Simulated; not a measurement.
# TiSi (model cell, started as CsCl type): a soft mode frozen in

Aim: this structure of TiSi (model cell, started as CsCl type) is to be tested for unstable modes, and one is followed downhill.

Main program and level: unnamed code; DFT PBEsol, scalar-relativistic, plane waves, PAW.

The structure was built from a prototype and need not be the compound's stable phase.

**1. Starting point**

The structure is cubic, space group Pm-3m (No. 221). The conventional cell has a = 3.079 Å, b = 3.079 Å, c = 3.079 Å, α = 90.00°, β = 90.00°, γ = 90.00°. Nearest to Ti lie 8 Si at 2.67 Å. Nearest to Si lie 8 Ti at 2.67 Å. Farther neighbours are not listed.

**2. Response at finite wavevector**

The cell comes from relaxations at this level that are not shown. Stability and thermal properties need the whole zone. Linear response on a 4×4×4 q mesh gives force constants as far as a supercell of that size would.

The input, input.yaml:

```yaml
crystal:
  lattice:
    - [3.0785452698, 0.0, 0.0]
    - [0.0, 3.0785452698, 0.0]
    - [0.0, 0.0, 3.0785452698]
  atoms:
    - { symbol: Ti, position: [0.0, 0.0, 0.0] }
    - { symbol: Si, position: [0.5, 0.5, 0.5] }
kpoints:
  mp_grid: { grid: [12, 12, 12] }
hamiltonian:
  xc: pbesol
scf:
  occupations: { method: methfessel_paxton, width: 0.15 }
output:
  eigenvalues: true
phonons:
  method: dfpt
  qmesh: [4, 4, 4]
  temperatures: { t_max: 1000, t_step: 50 }
  qpath:
    path:
      - [[0.0, 0.0, 0.0], [0.0, 0.5, 0.0], [0.5, 0.5, 0.0], [0.0, 0.0, 0.0], [0.5, 0.5, 0.5], [0.0, 0.5, 0.0]]
      - [[0.5, 0.5, 0.5], [0.5, 0.5, 0.0]]
    npoints: 10
```

Run with:

```sh
dft run input.yaml --threads 4 --pin off --max-ram 7168MiB --backend cpu --events-out ev --progress --plain --runs-dir out
```

Numbers of over 12 decimals in the logs are rounded to 6 here.

Log:

```text
Engine: dft, aarch64-unknown-linux-gnu
Pseudopotentials: kind: paw
Pseudopotential: Ti, paw, valence charge 12, recommended cutoff 420 eV (normal), Ti.paw
Pseudopotential: Si, paw, valence charge 4, recommended cutoff 420 eV (normal), Si.paw
Functional definition: PBEsol
  exchange = pbesol_x
  correlation = pbesol_c
Crystal: 2 atoms, lattice volume = 29.177 Å³
Basis set: ecut = 420 eV, 587 PW (Γ), exchange–correlation on 48×48×48 points (8 copies of the dense FFT grid, shifted against one another)
Bands: 12, of which v1, the nominal top of the filled ones, is band 8 counted from 1 (7 counted from 0)
Symmetry: 48 space group operations
k-points: 84 of 1728
Non-local potential: Ti, projectors of the file, l = 0: 3, l = 1: 2, l = 2: 3, l = 3: 1
Non-local potential: Si, projectors of the file, l = 0: 2, l = 1: 2, l = 2: 2
PAW form: soft (Blöchl's): semilocal exchange-correlation on the pseudo side does not see the compensation charge
PAW frozen core: Ti, regenerated for the run's functional, and the local potential with it (the file was generated under x = pbe(κ = 0.804, μ = 0.219515), c = pbe(β = 0.066725))
PAW frozen core: Si, regenerated for the run's functional, and the local potential with it (the file was generated under x = pbe(κ = 0.804, μ = 0.219515), c = pbe(β = 0.066725))
PAW one-centre angular grid: Ti, 590 points (default); XC on 64 Gauss nodes
PAW one-centre angular grid: Si, 110 points (default); XC on 64 Gauss nodes
Initial density: superposition of atomic densities (neutral atoms: chi_scale 0, normalization atom), corrected by the library's trained network
Initial wavefunctions: pseudopotential atomic-orbital guess
Functional: x = pbesol(κ = 0.804, μ = 0.123457), c = pbesol(β = 0.046)
SCF iter   1: F=—  HF=-3096.096648 eV  |F-HF|=—  |Δ(HF+E_count)|=         —  Δρ=5.16e-3  dr2=1.29e-2  ethr=1.77e-3  ⟨swp⟩=5.0  Hψ=5329  notcnv=0
preconditioner: auto → none  [metal: Δε(μ)=0.028 eV  Ē_g=6.026 eV  σ=0.150 eV  W_gap=0.16  n_scr=6 (ndim 8)  ℏωp=19.4 eV  f_vac=0.000  D(μ)=3.27/eV (n_scr^D=32)  sad-step TF]
SCF iter   2: F=—  HF=-3096.095235 eV  |F-HF|=—  |Δ(HF+E_count)|=   1.41e-3  S|Δr|=    0.00e0  Δρ=3.84e-3  dr2=8.04e-3  ethr=8.09e-5  ⟨swp⟩=1.0  Hψ=1680  notcnv=0
SCF iter   3: F=—  HF=-3096.093582 eV  |F-HF|=—  |Δ(HF+E_count)|=   1.65e-3  S|Δr|=    0.00e0  Δρ=7.31e-4  dr2=9.36e-5  ethr=5.03e-5  ⟨swp⟩=2.1  Hψ=1221  notcnv=0
SCF iter   4: F=—  HF=-3096.093572 eV  |F-HF|=—  |Δ(HF+E_count)|=   1.04e-5  S|Δr|=    0.00e0  Δρ=1.40e-4  dr2=1.37e-6  ethr=5.85e-7  ⟨swp⟩=2.6  Hψ=1625  notcnv=0
SCF iter   5: F=—  HF=-3096.093572 eV  |F-HF|=—  |Δ(HF+E_count)|=   1.35e-7  S|Δr|=    0.00e0  Δρ=1.13e-5  dr2=4.34e-8  ethr=8.54e-9  ⟨swp⟩=2.4  Hψ=1352  notcnv=0
SCF iter   6: F=—  HF=-3096.093572 eV  |F-HF|=—  |Δ(HF+E_count)|=   6.91e-9  S|Δr|=    0.00e0  Δρ=1.30e-6  dr2=4.16e-10  ethr=2.71e-10  ⟨swp⟩=2.3  Hψ=1329  notcnv=0
SCF iter   7: F=-3096.093572 eV  HF=-3096.093572 eV  |F-HF|=9.09e-13  |Δ(HF+E_count)|=  5.32e-11  S|Δr|=    0.00e0  Δρ=5.66e-8  dr2=6.68e-13  ethr=1.00e-12  ⟨swp⟩=3.9  Hψ=4266  notcnv=0
SCF 1 converged in 7 iterations: F = -3096.093572 eV  dr2 = 6.68e-13
  greatest PAW one-centre occupation: 0.999 electrons in one spin orbital (limit 2), on the Ti atom at site 0 (counted from 0), in its partial waves of l = 0
Initial density: read from a saved state, or passed on in memory by an earlier SCF of this step, an earlier step, the calling program or the single point that the run made first
iter 1 solved again at ethr=6.88e-9 eV; its pass at ethr=3.10e-3 eV (dr2=1.10e-6 eV) is discarded
SCF iter   1: F=—  HF=-3096.093572 eV  |F-HF|=—  |Δ(HF+E_count)|=         —  Δρ=6.35e-8  dr2=3.84e-13  ethr=6.88e-9  ⟨swp⟩=3.0  Hψ=8410  notcnv=0
eigensolver tolerance schedule: the retry pair's looser diagonalisation over-reported the residual by 2867937.90 of it (diagonalisation noise at an unbounded share of the residual, at the tolerance the schedule requests for it); recorded, not acted on — ethr = c·dr2/N_el stays at c = 1.0e-1
preconditioner: auto → none  [metal: Δε(μ)=0.025 eV  Ē_g=6.052 eV  σ=0.150 eV  W_gap=0.14  n_scr=6 (ndim 8)  ℏωp=19.4 eV  f_vac=0.000  D(μ)=3.28/eV (n_scr^D=32)]
SCF iter   2: F=-3096.093572 eV  HF=-3096.093572 eV  |F-HF|=1.36e-12  |Δ(HF+E_count)|=  9.81e-10  S|Δr|=    0.00e0  Δρ=5.56e-8  dr2=1.16e-12  ethr=1.00e-12  ⟨swp⟩=4.2  Hψ=3676  notcnv=0
SCF 2 converged in 2 iterations: F = -3096.093572 eV  dr2 = 1.16e-12
phonons: the bands overlap, so this run is a metal and interpolates without the dipole-dipole term. If the crystal is really an insulator or semiconductor, its LO-TO splitting is missing
NSCF: frozen V_eff on 84 k-points
NSCF: frozen V_eff on 196 k-points
DFPT response loops at q = (0, 0, 0) (fractional): preconditioner auto → Kerker (q_TF=auto, 2.468 Å⁻¹) (partly filled bands, converged f_vac=0.000); β = 1.00, the filter's whole step (`scf.mixing.beta` (0.50) is not read by the response loops under this deck's `scf.mixing.preconditioner`; to damp them name `kerker` or `kerker_dos`, under which they read `scf.mixing.beta`, and type it under 1.00, their step now; both keys bind the ground state too); Broyden in place of MSR1
NSCF: frozen V_eff on 1176 k-points
DFPT response loops at q = (0, 0, 0.25) (fractional): mixed as the last ones told, above
NSCF: frozen V_eff on 686 k-points
DFPT response loops at q = (0, 0, -0.5) (fractional): mixed as the last ones told, above
NSCF: frozen V_eff on 2016 k-points
DFPT response loops at q = (0, 0.25, 0.25) (fractional): mixed as the last ones told, above
NSCF: frozen V_eff on 1176 k-points
DFPT response loops at q = (0, 0.25, -0.5) (fractional): mixed as the last ones told, above
NSCF: frozen V_eff on 686 k-points
DFPT response loops at q = (0, -0.5, -0.5) (fractional): mixed as the last ones told, above
NSCF: frozen V_eff on 1872 k-points
DFPT response loops at q = (0.25, 0.25, 0.25) (fractional): mixed as the last ones told, above
NSCF: frozen V_eff on 2016 k-points
DFPT response loops at q = (0.25, 0.25, -0.5) (fractional): mixed as the last ones told, above
NSCF: frozen V_eff on 1176 k-points
DFPT response loops at q = (0.25, -0.5, -0.5) (fractional): mixed as the last ones told, above
NSCF: frozen V_eff on 392 k-points
DFPT response loops at q = (-0.5, -0.5, -0.5) (fractional): mixed as the last ones told, above
SCF converged after 7 iterations
Stability not checked: this state was not tested for a lower state beside it, because cold or Methfessel-Paxton smearing, or corrected tetrahedra, fill the levels in a way that the test cannot read (fill_not_monotonic; see scf.lower_state_search)
Free energy (F): -3096.093572 eV
Harris-Foulkes:  -3096.093572 eV  (|F-HF|=9.09e-13)
Internal energy: -3096.093027 eV  (E = F + TS)
E sigma→0 (E₀):  -3096.093436 eV
Entropy (-TS):   -0.000545 eV (-0.273 meV/atom)
Fermi energy:    13.264895 eV
Step filling:    the computed levels leave a gap of 0.0152 eV = 0.1 smearing widths at the electron count; against every level under it full and every level over it empty, smearing changes F+E_penalty+E_count by +0.143 meV and its σ→0 estimate by +0.279 meV
--- Per-component energies (eV) ---
  E_band       = -127.331636
  E_kinetic    = 316.728291
  E_local      = -928.353150  (includes V_loc(G=0)·N_el)
  E_nonlocal   = 35.761761
  E_hartree    = 396.685520
  E_xc         = -153.543836
  E_vxc        = -171.172234  (∫ρ·V_xc dr)
  E_paw        = -1521.796854  (= ΣΔE_a)
  E_vpaw       = -173.667486  (= ΣTr[D̂ρ^β])
  E_aug_tail   = 0.000117  (compensation charges beyond the density's cutoff)
  E_ewald      = -1241.745820
  E_core_change = 0.170945  (= ΣΔE_core)
  E_smearing   = -0.000545  (= −TS)
  E_closure    = 0.000000  (closes the sum)
  Σ components = -3096.093572   (vs F -3096.093572, Δ=0.00e0)
--- Band table (eV; the first three rows and the last of 84) ---
  k-point 0: bands = [... 4 lower, 1.8219, 11.6352, 11.6352, 15.3784, 15.3784, 15.3784, 15.8607, 15.8607]
  k-point 1: bands = [... 4 lower, 1.9355, 11.4739, 11.6951, 14.8276, 14.8276, 15.3964, 15.6207, 16.4861]
  k-point 2: bands = [... 4 lower, 2.2703, 10.8903, 11.8669, 14.1820, 14.1820, 15.3517, 15.4461, 17.3627]
  k-point 83: bands = [... 4 lower, 8.8864, 8.8864, 8.8864, 9.8629, 16.2695, 16.2695, 16.2695, 16.6097]
--- Phonons (Γ-DFPT): 2 representative perturbations + reference (Σ response iterations 6) ---
  ASR residual: 8.262e-6 → 0.000e0 eV/Å²; symmetrization residual: 1.590e-6 eV/Å²
  ASR residual per site (eV/Å²): 8.26e-6 3.03e-6
  Γ frequencies (cm⁻¹): 0.00 0.00 0.00 275.55 275.55 275.55
--- Phonons (arbitrary-q DFPT): 10 irreducible q on the 4×4×4 mesh ---
  q = [0.0000, 0.0000, 0.0000] (star 1, of the zone-centre solve; hermiticity 6.44e-7, symmetrization 4.24e-12): -0.00 -0.00 0.00 275.55 275.55 275.55
  q = [0.0000, 0.0000, 0.2500] (star 6, 4 solved perturbations in 1848 linear systems a pass and spin channel, the states on 588 of 1728 k-point pairs; hermiticity 9.69e-7, symmetrization 3.17e-12): -119.40 -119.40 -107.96 261.22 261.22 279.04
  q = [0.0000, 0.0000, -0.5000] (star 3, 4 solved perturbations in 1078 linear systems a pass and spin channel, the states on 343 of 1728 k-point pairs; hermiticity 2.64e-14, symmetrization 1.57e-12): -114.28 -114.28 166.98 181.79 188.51 188.51
  q = [0.0000, 0.2500, 0.2500] (star 12, 4 solved perturbations in 3108 linear systems a pass and spin channel, the states on 1008 of 1728 k-point pairs; hermiticity 6.93e-7, symmetrization 7.64e-14): -193.58 -56.26 148.64 182.59 253.70 301.22
  q = [0.0000, 0.2500, -0.5000] (star 12, 6 solved perturbations on 588 of 1728 k-point pairs; hermiticity 2.73e-7, symmetrization 9.99e-15): -140.37 -94.76 107.84 203.60 266.76 271.35
  q = [0.0000, -0.5000, -0.5000] (star 3, 4 solved perturbations in 1078 linear systems a pass and spin channel, the states on 343 of 1728 k-point pairs; hermiticity 2.70e-8, symmetrization 4.10e-13): -191.42 -191.42 130.60 175.98 304.80 304.80
  q = [0.2500, 0.2500, 0.2500] (star 8, 2 solved perturbations on 936 of 1728 k-point pairs; hermiticity 4.59e-7, symmetrization 1.08e-12): -146.03 -146.03 83.82 242.20 264.84 264.84
  q = [0.2500, 0.2500, -0.5000] (star 12, 4 solved perturbations in 3108 linear systems a pass and spin channel, the states on 1008 of 1728 k-point pairs; hermiticity 3.17e-7, symmetrization 3.01e-13): -127.21 -111.69 128.73 175.92 265.79 274.12
  q = [0.2500, -0.5000, -0.5000] (star 6, 4 solved perturbations in 1848 linear systems a pass and spin channel, the states on 588 of 1728 k-point pairs; hermiticity 2.33e-9, symmetrization 2.51e-13): -110.17 -110.17 158.00 173.70 256.47 256.47
  q = [-0.5000, -0.5000, -0.5000] (star 1, 2 solved perturbations on 196 of 1728 k-point pairs; hermiticity 1.55e-14, symmetrization 2.55e-12): 80.87 80.87 80.87 164.57 164.57 164.57
  sum rule: each row above includes the acoustic sum rule's correction from the zone centre's row sums; it moved no ω² by more than (0.22 cm⁻¹)²
  mesh force constants: q→R imaginary residual 8.76e-18; ASR residual 8.262e-6 → 0.000e0 eV/Å²; symmetrization residual 1.998e-15 eV/Å²
  interpolated dispersion: 62 rows × 6 modes
  density of states and harmonic sums: on the 20×20×20 q-mesh, interpolated from the force constants of a 4×4×4 supercell (no non-analytic term)
  largest difference from the sums on the solved wave vectors: F 4.00e-2 eV, S 5.10e-5 and C_V 1.37e-5 eV/K
  zero-point energy: 0.052374 eV/cell   skipped modes (ω ≤ 0): 559, of them read as no rigid motion or as one in doubt: 556 (1.950e0 modes/cell left out, lowest -193.58 cm⁻¹)   left out of the sums: 3.25e-1 of the cell's modes: C_V's classical limit lies that fraction below 3 k_B per atom; for a crystal, a wire or a layer, F and S can be off by more, and a phonons.interpolated_qmesh denser along its periods is the remedy for the sampling
```

Wall time 2 min (4 threads of Arm Neoverse V2, shared host); peak memory 1.2 GiB.

Numbers from this step:

```
volume per atom                                         : 14.59 Å³
gap on the k-mesh                                       : 0 eV
sum-rule residual before enforcement                    : 8.26e-6 eV/Å²
lowest frequency on the path                            : -193.6 cm⁻¹
point group                                             : m-3m
highest frequency on the path or at a solved wavevector : 304.8 cm⁻¹
highest optical mode at the zone centre (no LO-TO term) : 275.6 cm⁻¹
lowest optical zone-centre mode                         : 275.6 cm⁻¹
lowest mode on the q mesh (acoustic modes at Γ apart)   : -193.6 cm⁻¹
```

Frequencies (cm⁻¹) solved at each irreducible wavevector; negative means imaginary. Frequencies by wavevector, by row:

```csv
q in reciprocal lattice units,star,mode 1,mode 2,mode 3,mode 4,mode 5,mode 6
0 0 0,1,0,0,0,275.6,275.6,275.6
0 0 0.25,6,-119.4,-119.4,-108,261.2,261.2,279
0 0 -0.5,3,-114.3,-114.3,167,181.8,188.5,188.5
0 0.25 0.25,12,-193.6,-56.3,148.6,182.6,253.7,301.2
0 0.25 -0.5,12,-140.4,-94.8,107.8,203.6,266.8,271.4
0 -0.5 -0.5,3,-191.4,-191.4,130.6,176,304.8,304.8
0.25 0.25 0.25,8,-146,-146,83.8,242.2,264.8,264.8
0.25 0.25 -0.5,12,-127.2,-111.7,128.7,175.9,265.8,274.1
0.25 -0.5 -0.5,6,-110.2,-110.2,158,173.7,256.5,256.5
-0.5 -0.5 -0.5,1,80.9,80.9,80.9,164.6,164.6,164.6
```

Interpolated from a 4×4×4 q mesh. Phonon branches along the path, in cm⁻¹:

| point | branch 1 | branch 2 | branch 3 | branch 4 | branch 5 | branch 6 |
| --- | --- | --- | --- | --- | --- | --- |
| Γ | 0 | 0 | 0 | 276 | 276 | 276 |
| halfway | -119 | -119 | -108 | 261 | 261 | 279 |
| X | -114 | -114 | 167 | 182 | 188 | 188 |
| halfway | -140 | -95 | 108 | 204 | 267 | 271 |
| M | -191 | -191 | 131 | 176 | 305 | 305 |
| halfway | -194 | -56 | 149 | 183 | 254 | 301 |
| Γ | 0 | 0 | 0 | 276 | 276 | 276 |
| halfway | -146 | -146 | 84 | 242 | 265 | 265 |
| R | 81 | 81 | 81 | 165 | 165 | 165 |
| halfway | -127 | -112 | 129 | 176 | 266 | 274 |
| X | -114 | -114 | 167 | 182 | 188 | 188 |
| jump to R | 81 | 81 | 81 | 165 | 165 | 165 |
| halfway | -110 | -110 | 158 | 174 | 256 | 256 |
| M | -191 | -191 | 131 | 176 | 305 | 305 |

The phonon branches as a text plot (rows in cm⁻¹):

```
    294 |           *************   ***                       ***
    274 |*****      *         ******   ****        ***
    253 |   ***    *      *  * *    *    ***       *  *      *
    232 |     *   *        **           *  **     *    *    *
    211 |      * * *      *** *      **          *     **  *
    191 |      **** *** **   *         *    **  *    *****
    170 |       **     *               *     ***** **    ********
    149 |                    *                    **    *   ****
    128 |      *    ******           **          *  *      *    *
    108 |                 *   *                      * *
     87 |         **       **       *   *    ****     *   *
     66 |                  **  *            *   *         *
     45 |                          *         *
     24 |          *            *                *    *
      4 |                        **
    -17 |         *
    -38 |*                       *         *     *     *   *
    -59 | *   *              *   * *        *
    -79 |  *                  * *        **       *  *      *
   -100 |   **   *        *    *         ***       *    *    *
   -121 |   ** *****            *   *               *  ***
   -142 |     *     *    *              *            **
   -162 |           **         *     ***                      *
   -183 |             *********                                **
         Γ      X      M          Γ            R        X|R     M
```

Symmetry leaves 10 wavevectors to solve. The lowest mode among them, the acoustic zeros apart, lies at q = (0, 0.25, 0.25) and is imaginary, 193.6i cm⁻¹, so the energy falls along it.

**3. The mode frozen in, largest atomic shift 0 Å**

The mode followed lies at q = (0, 0.25, 0.25) with frequency 193.6i cm⁻¹, the softest among the wavevectors solved. At small amplitude the distorted cell has space group no. 51 by a symmetry search on the positions. The undistorted cell that holds it gives the zero of energy on the same k mesh.

System of this step: TiSi (model cell, started as CsCl type). It takes space group Pm-3m (No. 221, cubic). Conventional cell: a = 3.079 Å, b = 3.079 Å, c = 3.079 Å, α = 90.00°, β = 90.00°, γ = 90.00°. Nearest to Ti lie 8 Si at 2.67 Å. Nearest to Si lie 8 Ti at 2.67 Å. Farther neighbours are not listed.

The input, input.yaml:

```yaml
crystal:
  lattice:
    - [3.0785452698, 0.0, 0.0]
    - [0.0, 3.0785452698, -3.0785452698]
    - [0.0, 6.1570905396, 6.1570905396]
  atoms:
    - { symbol: Ti, position: [0.0, 0.5, 0.25] }
    - { symbol: Ti, position: [0.0, 0.0, 0.5] }
    - { symbol: Ti, position: [0.0, 0.5, 0.75] }
    - { symbol: Ti, position: [0.0, 0.0, 0.0] }
    - { symbol: Si, position: [0.5, 0.0, 0.25] }
    - { symbol: Si, position: [0.5, 0.5, 0.5] }
    - { symbol: Si, position: [0.5, 0.0, 0.75] }
    - { symbol: Si, position: [0.5, 0.5, 0.0] }
kpoints:
  mp_grid: { grid: [10, 8, 4] }
hamiltonian:
  xc: pbesol
scf:
  occupations: { method: methfessel_paxton, width: 0.15 }
output:
  forces: true
  stress: true
  eigenvalues: true
```

Log:

```text
[...]
Crystal: 8 atoms, lattice volume = 116.707 Å³
Basis set: ecut = 420 eV, 2253 PW (Γ), exchange–correlation on 48×60×120 points (8 copies of the dense FFT grid, shifted against one another)
Bands: 40, of which v1, the nominal top of the filled ones, is band 32 counted from 1 (31 counted from 0)
Symmetry: 32 space group operations
[...]
k-points: 90 of 320
[...]
k-point 0: bands = [... 28 lower, 11.6874, 13.2438, 13.2438, 13.7302, 13.7302, 14.0402, 14.0402, 14.6783, ... 4 higher]
  k-point 1: bands = [... 28 lower, 12.0948, 13.1147, 13.3398, 13.7149, 13.9139, 13.9702, 14.0869, 14.4278, ... 4 higher]
  k-point 2: bands = [... 28 lower, 12.7234, 12.7234, 13.8065, 13.8065, 13.8232, 13.8232, 14.2216, 14.2216, ... 4 higher]
  k-point 89: bands = [... 28 lower, 12.5553, 12.5553, 12.5553, 12.5553, 14.0068, 14.0068, 14.0068, 14.0068, ... 4 higher]
[key lines of the parts left out:]
SCF converged after 6 iterations
Free energy (F): -12384.380465 eV
Fermi energy:    13.263953 eV
P = ⅓ Tr σ = 0.1289 GPa (1.289 kbar)
```

It took 4.6 s on 4 threads; peak memory 0.63 GiB.

This step gave:

- pressure: 0.1289 GPa
- energy from the undistorted cell: 0 meV/atom

The run ends at a pressure of 0.13 GPa.

(Part 1 of 2 ends here.)

[Logs are printed without paths, hosts, clocks, repeated set-up lines and the standing remarks that a program may print on its own settings, such as how far it seeks lower states.]

[Hosts, paths, dates, database ids (printed as entryN), source tags and the programs' standing remarks are cut or masked in the printed files.]
